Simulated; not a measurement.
## Minibands of CdI2/GeI2 superlattices

Wanted: band edges and complex bands along the stacking of CdI2/GeI2. The crystals are CdI2 1T layers and GeI2 1T layers, on a common net of side 4.25 Å (-0.7 % and +0.0 % against typed lattice constants near PBE's). Layer spacings come from each crystal relaxed along the normal on that net, and the joins take the mean spacing. The stacks are then relaxed. The first steps treat the bulk crystals alone.

Calculated with an electronic-structure code; PBE+D3(BJ) DFT, plane waves, PAW files, in the first sound run; inputs show where later runs differ.

## 1. Starting point

It takes space group P-3m1 (No. 164, trigonal). Conventional cell: a = 4.250 Å, b = 4.250 Å, c = 6.860 Å, α = 90.00°, β = 90.00°, γ = 120.00°. I has 3 Cd at 3.00 Å nearest. Cd has 6 I at 3.00 Å nearest. Farther neighbours and most contacts between anions are not listed.

Coordinates:

```cif
data_structure
_symmetry_space_group_name_H-M 'P 1'
_symmetry_Int_Tables_number 1
_cell_length_a 4.2500
_cell_length_b 4.2500
_cell_length_c 6.8600
_cell_angle_alpha 90.000
_cell_angle_beta 90.000
_cell_angle_gamma 120.000
_cell_volume 107.31
loop_
_atom_site_label
_atom_site_type_symbol
_atom_site_fract_x
_atom_site_fract_y
_atom_site_fract_z
_atom_site_occupancy
I1 I 0.33333 0.66667 0.00000 1
Cd2 Cd 0.00000 0.00000 0.25073 1
I3 I 0.66667 0.33333 0.50146 1
```

## 2. Relaxing along the normal, strain -0.007, crystal CdI2 1T layers

The crystal is held to the common net and relaxed along the normal.

input.yaml reads:

```yaml
crystal:
  lattice:
    - [4.25, 0.0, 0.0]
    - [-2.125, 3.6806079661, 0.0]
    - [0.0, 0.0, 6.86]
  atoms:
    - { symbol: I, position: [0.3333333333, 0.6666666667, 0.0] }
    - { symbol: Cd, position: [0.0, 0.0, 0.250728863] }
    - { symbol: I, position: [0.6666666667, 0.3333333333, 0.5014577259] }
kpoints:
  mp_grid: { grid: [6, 6, 4] }
scf:
  occupations: { method: fixed }
  max_iter: 120
hamiltonian:
  xc: pbe
  dispersion: d3bj
output: {}
relax:
  f_tol: 0.01
  max_steps: 40
  cell: { fix: [a, b, angles] }
```

Started as:

```console
$ dft run input.yaml --threads 4 --pin off --max-ram 10240MiB --backend cpu --events-out ev --progress --plain --runs-dir out
```

Numbers of over 12 decimals in the logs are rounded to 6 here.

Output:

```text
Engine: dft, aarch64-unknown-linux-gnu
Pseudopotentials: kind: paw
Pseudopotential: I, paw, valence charge 17, recommended cutoff 420 eV (normal), I.paw
Pseudopotential: Cd, paw, valence charge 20, recommended cutoff 420 eV (normal), Cd.paw
Functional definition: PBE
  parameter kappa = 0.804
  parameter beta = 0.066725
  exchange = pbe_x(kappa = kappa, mu = beta*pi^2/3)
  correlation = pbe_c(beta = beta)
Crystal: 3 atoms, lattice volume = 107.308 Å³
Basis set: ecut = 420 eV, 2081 PW (Γ), exchange–correlation on 60×60×96 points (8 copies of the dense FFT grid, shifted against one another)
Bands: 33, of which v1, the nominal top of the filled ones, is band 27 counted from 1 (26 counted from 0)
Symmetry: 12 space group operations
Space group: P-3m1 (ITA 164), of the structure as read, at distance tolerance 4.8e-5 Å
k-points: 24 of 144
Non-local potential: I, projectors of the file, l = 0: 2, l = 1: 2, l = 2: 2, l = 3: 2
Non-local potential: Cd, projectors of the file, l = 0: 3, l = 1: 2, l = 2: 2, l = 3: 1
PAW form: soft (Blöchl's): semilocal exchange-correlation on the pseudo side does not see the compensation charge
PAW one-centre angular grid: I, 590 points (default); XC on 64 Gauss nodes
PAW one-centre angular grid: Cd, 590 points (default); XC on 64 Gauss nodes
Initial density: superposition of atomic densities (neutral atoms: chi_scale 0, normalization atom), corrected by the library's trained network
Initial wavefunctions: pseudopotential atomic-orbital guess
Functional: x = pbe(κ = 0.804, μ = 0.219515), c = pbe(β = 0.066725)
SCF iter   1: F=—  HF=-23282.987738 eV  |F-HF|=—  |Δ(HF+E_count)|=         —  Δρ=5.90e-4  dr2=3.93e-4  ethr=1.77e-3  ⟨swp⟩=5.2  Hψ=2794  notcnv=0  defer=83
preconditioner: auto → Resta (q_TF=auto, 2.433 Å⁻¹)  ε∞=3.5  [insulator: Δε(μ)=2.372 eV  Ē_g=11.578 eV  n_scr=22 (ndim 8)  ℏωp=18.3 eV  f_vac=0.131  ε∞_Penn≈3.5]
SCF iter   2: F=—  HF=-23282.987990 eV  |F-HF|=—  |Δ(HF+E_count)|=   2.52e-4  Δρ=3.88e-4  dr2=3.68e-4  ethr=7.28e-7  ⟨swp⟩=3.0  Hψ=1919  notcnv=0  defer=94
SCF iter   3: F=—  HF=-23282.988054 eV  |F-HF|=—  |Δ(HF+E_count)|=   6.42e-5  Δρ=1.78e-4  dr2=3.24e-5  ethr=6.82e-7  ⟨swp⟩=2.0  Hψ=950  notcnv=0  defer=69
automatic band count: iteration 3 solves 32 bands in place of 33: the levels show a gap, and the empty bands left out lie too high to hold charge; the band table lists the bands solved (type scf.n_extra_bands for more)
SCF iter   4: F=—  HF=-23282.988072 eV  |F-HF|=—  |Δ(HF+E_count)|=   1.81e-5  Δρ=5.94e-5  dr2=5.57e-6  ethr=6.00e-8  ⟨swp⟩=2.0  Hψ=1214  notcnv=0  defer=67
SCF iter   5: F=—  HF=-23282.988079 eV  |F-HF|=—  |Δ(HF+E_count)|=   7.35e-6  Δρ=2.16e-5  dr2=1.21e-6  ethr=1.03e-8  ⟨swp⟩=2.0  Hψ=1215  notcnv=0  defer=68
SCF iter   6: F=—  HF=-23282.988080 eV  |F-HF|=—  |Δ(HF+E_count)|=   1.17e-6  Δρ=1.28e-5  dr2=3.01e-7  ethr=2.23e-9  ⟨swp⟩=2.0  Hψ=1005  notcnv=0  defer=68
SCF iter   7: F=-23282.988080 eV  HF=-23282.988081 eV  |F-HF|=6.24e-8  |Δ(HF+E_count)|=   8.34e-8  Δρ=5.29e-6  dr2=9.34e-8  ethr=1.85e-10  ⟨swp⟩=4.8  Hψ=2519  notcnv=0
SCF 1 converged in 7 iterations: F = -23282.988080 eV  dr2 = 9.34e-8
  greatest PAW one-centre occupation: 1.000 electrons in one spin orbital (limit 2), on the Cd atom at site 1 (counted from 0), in its partial waves of l = 0
relax step   1: F+E_penalty+E_count = -23282.98808049 eV  Δ(F+E_penalty+E_count) = +0.000e0 eV  max|allowed force component| = 4.950e-2 eV/Å  Δτ_max = 0.0000 Å  P = +0.011 GPa  Ω = 107.308 Å³  fix = [a, b, alpha, beta, gamma]  reactions: a -0.013, b -0.013 GPa  (7 SCF iters, dr2 threshold 1.00e-7 eV, accepted)
Crystal: 3 atoms, lattice volume = 106.735 Å³
Basis set: ecut = 420 eV, 2069 PW (Γ), exchange–correlation on 60×60×96 points (8 copies of the dense FFT grid, shifted against one another)
Initial density: handed on by an earlier stage of this run
Initial wavefunctions: those handed on with the density
iter 1 solved again at ethr=6.64e-6 eV; its pass at ethr=3.10e-3 eV (dr2=3.58e-3 eV) is discarded
SCF iter   1: F=—  HF=-23282.989554 eV  |F-HF|=—  |Δ(HF+E_count)|=         —  Δρ=1.45e-3  dr2=4.17e-3  ethr=6.64e-6  ⟨swp⟩=2.4  Hψ=3269  notcnv=0  defer=46
automatic band count: iteration 1 solves 31 bands in place of 33: the levels show a gap, and the empty bands left out lie too high to hold charge; the band table lists the bands solved (type scf.n_extra_bands for more)
preconditioner: auto → Resta (q_TF=auto, 2.435 Å⁻¹)  ε∞=3.9  [insulator: Δε(μ)=2.325 eV  Ē_g=10.727 eV  n_scr=22 (ndim 8)  ℏωp=18.3 eV  f_vac=0.124  ε∞_Penn≈3.9]
SCF iter   2: F=—  HF=-23282.988521 eV  |F-HF|=—  |Δ(HF+E_count)|=   1.03e-3  Δρ=5.23e-4  dr2=3.23e-4  ethr=6.64e-6  ⟨swp⟩=2.9  Hψ=1279  notcnv=0  defer=45
SCF iter   3: F=—  HF=-23282.988453 eV  |F-HF|=—  |Δ(HF+E_count)|=   6.79e-5  Δρ=2.06e-4  dr2=2.82e-5  ethr=5.97e-7  ⟨swp⟩=2.0  Hψ=1225  notcnv=0  defer=44
SCF iter   4: F=—  HF=-23282.988445 eV  |F-HF|=—  |Δ(HF+E_count)|=   8.05e-6  Δρ=5.01e-5  dr2=2.81e-6  ethr=5.23e-8  ⟨swp⟩=2.0  Hψ=1104  notcnv=0  defer=43
SCF iter   5: F=—  HF=-23282.988445 eV  |F-HF|=—  |Δ(HF+E_count)|=   4.49e-7  Δρ=1.79e-5  dr2=3.83e-7  ethr=5.20e-9  ⟨swp⟩=2.0  Hψ=1360  notcnv=0  defer=43
SCF iter   6: F=-23282.988446 eV  HF=-23282.988446 eV  |F-HF|=3.64e-8  |Δ(HF+E_count)|=   3.03e-7  Δρ=7.98e-6  dr2=6.07e-8  ethr=2.84e-10  ⟨swp⟩=5.0  Hψ=2502  notcnv=0
SCF 2 converged in 6 iterations: F = -23282.988446 eV  dr2 = 6.07e-8
relax step   2: F+E_penalty+E_count = -23282.98844575 eV  Δ(F+E_penalty+E_count) = -3.653e-4 eV  max|allowed force component| = 5.137e-2 eV/Å  Δτ_max = 0.0255 Å  P = -0.216 GPa  Ω = 106.735 Å³  energy of the carried Pulay correction = +9.841e-5 eV  fix = [a, b, alpha, beta, gamma]  reactions: a -0.207, b -0.207 GPa  (6 SCF iters, dr2 threshold 1.53e-7 eV, accepted)
Crystal: 3 atoms, lattice volume = 106.799 Å³
iter 1 solved again at ethr=7.67e-7 eV; its pass at ethr=3.10e-3 eV (dr2=4.14e-4 eV) is discarded
SCF iter   1: F=—  HF=-23282.989026 eV  |F-HF|=—  |Δ(HF+E_count)|=         —  Δρ=4.98e-4  dr2=4.65e-4  ethr=7.67e-7  ⟨swp⟩=2.8  Hψ=2800  notcnv=0  defer=45
automatic band count: iteration 1 solves 31 bands in place of 33: the levels show a gap, and the empty bands left out lie too high to hold charge; the band table lists the bands solved (type scf.n_extra_bands for more)
preconditioner: auto → Resta (q_TF=auto, 2.435 Å⁻¹)  ε∞=3.9  [insulator: Δε(μ)=2.353 eV  Ē_g=10.733 eV  n_scr=22 (ndim 8)  ℏωp=18.3 eV  f_vac=0.127  ε∞_Penn≈3.9]
SCF iter   2: F=—  HF=-23282.988912 eV  |F-HF|=—  |Δ(HF+E_count)|=   1.14e-4  Δρ=1.93e-4  dr2=4.35e-5  ethr=7.67e-7  ⟨swp⟩=2.0  Hψ=1225  notcnv=0  defer=45
SCF iter   3: F=—  HF=-23282.988899 eV  |F-HF|=—  |Δ(HF+E_count)|=   1.28e-5  Δρ=7.31e-5  dr2=3.91e-6  ethr=8.05e-8  ⟨swp⟩=2.0  Hψ=1200  notcnv=0  defer=45
SCF iter   4: F=—  HF=-23282.988899 eV  |F-HF|=—  |Δ(HF+E_count)|=   3.14e-7  Δρ=1.67e-5  dr2=3.36e-7  ethr=7.25e-9  ⟨swp⟩=2.0  Hψ=1065  notcnv=0  defer=45
SCF iter   5: F=-23282.988899 eV  HF=-23282.988899 eV  |F-HF|=2.18e-8  |Δ(HF+E_count)|=   4.71e-8  Δρ=6.88e-6  dr2=5.43e-8  ethr=3.05e-10  ⟨swp⟩=5.0  Hψ=2617  notcnv=0
SCF 3 converged in 5 iterations: F = -23282.988899 eV  dr2 = 5.43e-8
relax step   3: F+E_penalty+E_count = -23282.98889948 eV  Δ(F+E_penalty+E_count) = -4.537e-4 eV  max|allowed force component| = 4.214e-3 eV/Å  Δτ_max = 0.0094 Å  P = -0.089 GPa  Ω = 106.799 Å³  energy of the carried Pulay correction = +8.754e-5 eV  fix = [a, b, alpha, beta, gamma]  reactions: a -0.104, b -0.104 GPa  (5 SCF iters, dr2 threshold 1.65e-7 eV, accepted)
[...]
relax step   4: F+E_penalty+E_count = -23282.98894411 eV  Δ(F+E_penalty+E_count) = -4.462e-5 eV  max|allowed force component| = 4.624e-4 eV/Å  Δτ_max = 0.0007 Å  P = -0.065 GPa  Ω = 106.687 Å³  energy of the carried Pulay correction = +1.068e-4 eV  fix = [a, b, alpha, beta, gamma]  reactions: a -0.086, b -0.086 GPa  (5 SCF iters, dr2 threshold 8.82e-9 eV, accepted)
Initial wavefunctions: pseudopotential atomic-orbital guess (no wavefunctions were taken with the density)
iter 1 solved again at ethr=4.23e-7 eV; its pass at ethr=3.10e-3 eV (dr2=2.28e-4 eV) is discarded
SCF iter   1: F=—  HF=-23282.988848 eV  |F-HF|=—  |Δ(HF+E_count)|=         —  Δρ=9.88e-6  dr2=2.11e-8  ethr=4.23e-7  ⟨swp⟩=3.2  Hψ=4683  notcnv=0  defer=95
eigensolver tolerance schedule: the retry pair's looser diagonalisation over-reported the residual by 10807.63 of it (diagonalisation noise at an unbounded share of the residual, at the tolerance the schedule requests for it); recorded, not acted on — ethr = c·dr2/N_el stays at c = 1.0e-1
preconditioner: auto → Resta (q_TF=auto, 2.436 Å⁻¹)  ε∞=3.5  [insulator: Δε(μ)=2.356 eV  Ē_g=11.570 eV  n_scr=22 (ndim 8)  ℏωp=18.3 eV  f_vac=0.127  ε∞_Penn≈3.5]
SCF iter   2: F=—  HF=-23282.988846 eV  |F-HF|=—  |Δ(HF+E_count)|=   2.19e-6  Δρ=4.58e-6  dr2=5.05e-9  ethr=3.91e-11  ⟨swp⟩=3.3  Hψ=1597  notcnv=0  defer=91
SCF iter   3: F=—  HF=-23282.988846 eV  |F-HF|=—  |Δ(HF+E_count)|=   4.60e-9  Δρ=1.56e-6  dr2=5.64e-10  ethr=9.35e-12  ⟨swp⟩=2.0  Hψ=926  notcnv=0  defer=91
SCF iter   4: F=—  HF=-23282.988846 eV  |F-HF|=—  |Δ(HF+E_count)|=  7.82e-10  Δρ=1.53e-7  dr2=3.36e-11  ethr=1.04e-12  ⟨swp⟩=2.0  Hψ=1320  notcnv=0  defer=91
SCF iter   5: F=-23282.988846 eV  HF=-23282.988846 eV  |F-HF|=3.64e-12  |Δ(HF+E_count)|=  4.37e-11  Δρ=6.48e-8  dr2=7.34e-12  ethr=1.00e-12  ⟨swp⟩=6.0  Hψ=3270  notcnv=0
SCF 5 converged in 5 iterations: F = -23282.988846 eV  dr2 = 7.34e-12
relax step   5: F+E_penalty+E_count = -23282.98884575 eV  Δ(F+E_penalty+E_count) = +9.836e-5 eV  max|allowed force component| = 4.587e-4 eV/Å  Δτ_max = 0.0000 Å  P = -0.065 GPa  Ω = 106.687 Å³  fix = [a, b, alpha, beta, gamma]  reactions: a -0.086, b -0.086 GPa  stress off target by 2.23e-2 GPa on what of the cell is left free  SCF on the basis re-selected at this cell (its energy is not comparable with the rows above)  (5 SCF iters)
basis re-selected at this cell: Δ(F+E_penalty+E_count) = +9.836e-5 eV, ΔP = +0.000 GPa vs the last step (what re-selecting the basis moved, of the pressure what is left beyond the Pulay correction that the steps carried, after the strain that the cell walked since its last selection, with what the two solves' SCF thresholds leave and, on support functions, any second-order correction that the steps lacked; it is no m [...]
SCF converged after 5 iterations
Free energy (F): -23282.988846 eV
Harris-Foulkes:  -23282.988846 eV  (|F-HF|=3.64e-12)
Internal energy: -23282.988846 eV  (E = F + TS)
E sigma→0 (E₀):  -23282.988846 eV
Fermi energy:    6.274407 eV
--- Per-component energies (eV) ---
  E_band       = -1254.605687
  E_kinetic    = 882.134959
  E_local      = -8279.196581  (includes V_loc(G=0)·N_el)
  E_nonlocal   = -147.362378
  E_hartree    = 4070.986153
  E_xc         = -432.168597
  E_vxc        = -477.869150  (∫ρ·V_xc dr)
  E_paw        = -13716.452387  (= ΣΔE_a)
  E_vpaw       = -1374.284699  (= ΣTr[D̂ρ^β])
  E_aug_tail   = 0.000018  (compensation charges beyond the density's cutoff)
  E_ewald      = -5659.929435
  E_disp       = -1.000598  (pairwise vdW)
  E_smearing   = -0.000000  (= −TS)
  E_closure    = -0.000000  (closes the sum)
  Σ components = -23282.988846   (vs F -23282.988846, Δ=0.00e0)
--- Forces (eV/Å), atoms counted from 1 ---
  atom   1  I      0.00000000     0.00000000     0.00045868
  atom   2  Cd     0.00000000     0.00000000     0.00000000
  atom   3  I      0.00000000    -0.00000000    -0.00045868
  max |Σ_I F_I| component: 4.63e-18 eV/Å
--- Stress (GPa, compression-positive) ---
       -0.085893       0.000000      -0.000000
       -0.000000      -0.085893       0.000000
       -0.000000       0.000000      -0.022340
  P = ⅓ Tr σ = -0.0647 GPa (-0.647 kbar)
--- Relaxed structure (4 steps of the walk, 4 accepted, 1 SCFs on fresh bases) ---
  F+E_penalty+E_count = -23282.98884575 eV   max|allowed force component| = 4.587e-4 eV/Å   (the final SCF, on the basis selected at the relaxed cell)
  cell:  # Å, volume = 106.6870 Å³
    - [4.250000, 0, 0]
    - [-2.125000, 3.680608, 0]
    - [0, 0, 6.820290]
  atoms:
    - { symbol: I, position: [0.333333, 0.666667, -0.00245078] }
    - { symbol: Cd, position: [0, 0, 0.250729] }
    - { symbol: I, position: [0.666667, 0.333333, 0.503909] }
```

Elapsed: 8.4 s, on 4 threads of Arm Neoverse N1, shared host; peak memory 0.45 GiB; 30 s of CPU time.

Step by step:

| step | energy less that of the first step (eV) | largest force component (eV/Å) | pressure (GPa) | volume (Å³) |
| --- | --- | --- | --- | --- |
| 1 | 0.0000 | 0.0495 | 0.01 | 107.31 |
| 2 | -0.0004 | 0.0514 | -0.22 | 106.74 |
| 3 | -0.0008 | 0.0042 | -0.09 | 106.80 |
| 4 | -0.0009 | 0.0005 | -0.07 | 106.69 |
| 5* | -0.0008 | 0.0005 | -0.06 | 106.69 |

Relaxation steps marked * repeat the geometry before them on a plane-wave basis chosen anew for their cell, so energy and pressure can jump there.

The run keeps the 12 symmetry operations that it works with, so distortions that break them were not tested.

| conventional cell, symmetrised | before | after | change |
| --- | --- | --- | --- |
| a (Å) | 4.250 | 4.250 | +0.0 % |
| b (Å) | 4.250 | 4.250 | +0.0 % |
| c (Å) | 6.860 | 6.820 | -0.6 % |
| volume (Å³/atom) | 35.77 | 35.56 | -0.6 % |

The atoms that moved most (Å, as changes of fractional coordinates times the final cell):

| atom | dx | dy | dz | length |
| --- | --- | --- | --- | --- |
| I1 | 0.000 | 0.000 | -0.017 | 0.017 |
| I3 | 0.000 | 0.000 | 0.017 | 0.017 |

Final coordinates:

```xyz
3
Lattice="4.2500 0.0000 0.0000 -2.1250 3.6806 0.0000 0.0000 0.0000 6.8203" Properties=species:S:1:pos:R:3 pbc="T T T"
I     0.0000    2.4537   -0.0167
Cd    0.0000    0.0000    1.7100
I     2.1250    1.2269    3.4368
```

This step gave:

| Property | Result |
| --- | --- |
| free energy | -23282.9888 eV |
| Fermi energy | 6.274 eV |
| pressure | -0.06471 GPa |

The relaxation ends with a largest force component of 4.6e-4 eV/Å.

## 3. The bulk crystal and its band edges, strain -0.007, crystal CdI2 1T layers

This step: PBE DFT, plane waves, PAW files.

The band edges of this cell are searched, off the mesh as well.

input.yaml reads:

```yaml
crystal:
  lattice:
    - [4.25, 0.0, 0.0]
    - [-2.125, 3.6806079661, 0.0]
    - [0.0, 0.0, 6.8202900353]
  atoms:
    - { symbol: I, position: [0.3333333333, 0.6666666667, -0.0024507837] }
    - { symbol: Cd, position: [0.0, 0.0, 0.250728863] }
    - { symbol: I, position: [0.6666666667, 0.3333333333, 0.5039085096] }
kpoints:
  mp_grid: { grid: [8, 8, 4] }
  band_path: { path: [VBM, CBM], npoints: 24 }
scf:
  occupations: { method: fixed }
  max_iter: 120
hamiltonian:
  xc: pbe
output:
  eigenvalues: true
checkpoint:
  write: CdI2.run
  compress: false
  write_wavefunctions: false
```

Output:

```text
[...]
Crystal: 3 atoms, lattice volume = 106.687 Å³
Basis set: ecut = 420 eV, 2069 PW (Γ)
Bands: 33, of which v1, the nominal top of the filled ones, is band 27 counted from 1 (26 counted from 0)
Symmetry: 12 space group operations
[...]
k-points: 35 of 256
[...]
SCF iter   1: F=—  HF=-23281.989087 eV  |F-HF|=—  |Δ(HF+E_count)|=         —  Δρ=5.95e-4  dr2=3.72e-4  ethr=1.77e-3  ⟨swp⟩=5.1  Hψ=4070  notcnv=0  defer=127
[...]
SCF iter   7: F=-23281.989467 eV  HF=-23281.989468 eV  |F-HF|=5.29e-8  |Δ(HF+E_count)|=   5.67e-8  Δρ=5.18e-6  dr2=8.17e-8  ethr=1.85e-10  ⟨swp⟩=11.6  Hψ=5488  notcnv=0
SCF 1 converged in 7 iterations: F = -23281.989467 eV  dr2 = 8.17e-8
[...]
NSCF: frozen V_eff on 34 k-points
[...]
SCF converged after 7 iterations
Free energy (F): -23281.989467 eV
[...]
Internal energy: -23281.989467 eV  (E = F + TS)
E sigma→0 (E₀):  -23281.989467 eV
Fermi energy:    6.290489 eV
[...]
--- Band table (eV; the first three rows and the last of 35) ---
  k-point 0: bands = [... 23 lower, 5.9818, 6.1055, 6.1055, 6.1660, 8.7157, 10.7502, 12.6424, 12.6424, ... 2 higher]
  k-point 1: bands = [... 23 lower, 5.8907, 5.8907, 6.2094, 6.2094, 9.3455, 10.7866, 12.5244, 12.5244, ... 2 higher]
  k-point 2: bands = [... 23 lower, 5.8391, 5.8391, 6.2738, 6.2738, 9.8924, 10.7922, 12.4175, 12.4175, ... 2 higher]
  k-point 34: bands = [... 23 lower, 3.8121, 4.2050, 5.9672, 6.0414, 9.5803, 11.7164, 11.9367, 13.3233, ... 2 higher]
```

Wall time 14 s (4 threads); peak memory 0.42 GiB; 51 s of CPU time.

Reading the cycles: dr2 is the Hartree energy of the density residual (eV), the measure of convergence; HF is the Harris–Foulkes estimate of the energy, which meets the free energy F at convergence.

Numbers from this step:

* free energy: -23281.9895 eV
* Fermi energy: 6.290 eV
* gap on the k-mesh: 2.339 eV
* gap on path: 2.294 eV, by band count; negative where bands overlap
* edge places on path: 0, 0.7598 1/A along the path

Electronic bands along the path, in eV, zero at the Fermi level (highest filled level under fixed occupations); v1 is the highest filled band, c1 the lowest empty one:

| point | v4 | v3 | v2 | v1 | c1 | c2 | c3 | c4 |
| --- | --- | --- | --- | --- | --- | --- | --- | --- |
| VBM | -0.78 | -0.67 | -0.23 | 0.00 | 3.30 | 4.98 | 5.93 | 6.37 |
| halfway | -1.67 | -1.15 | -0.35 | -0.10 | 3.02 | 5.19 | 6.57 | 6.75 |
| CBM | -1.35 | -1.32 | -0.58 | -0.42 | 2.30 | 5.06 | 6.12 | 6.71 |

The searched edges give 2.29 eV, under the 2.34 eV of the mesh, which misses an edge.

(Part 1 of 4 ends here.)

[Logs are printed without paths, hosts, clocks, repeated set-up lines and the standing remarks that a program may print on its own settings, such as how far it seeks lower states.]

[Hosts, paths, dates, database ids (printed as entryN), source tags and the programs' standing remarks are cut or masked in the printed files.]
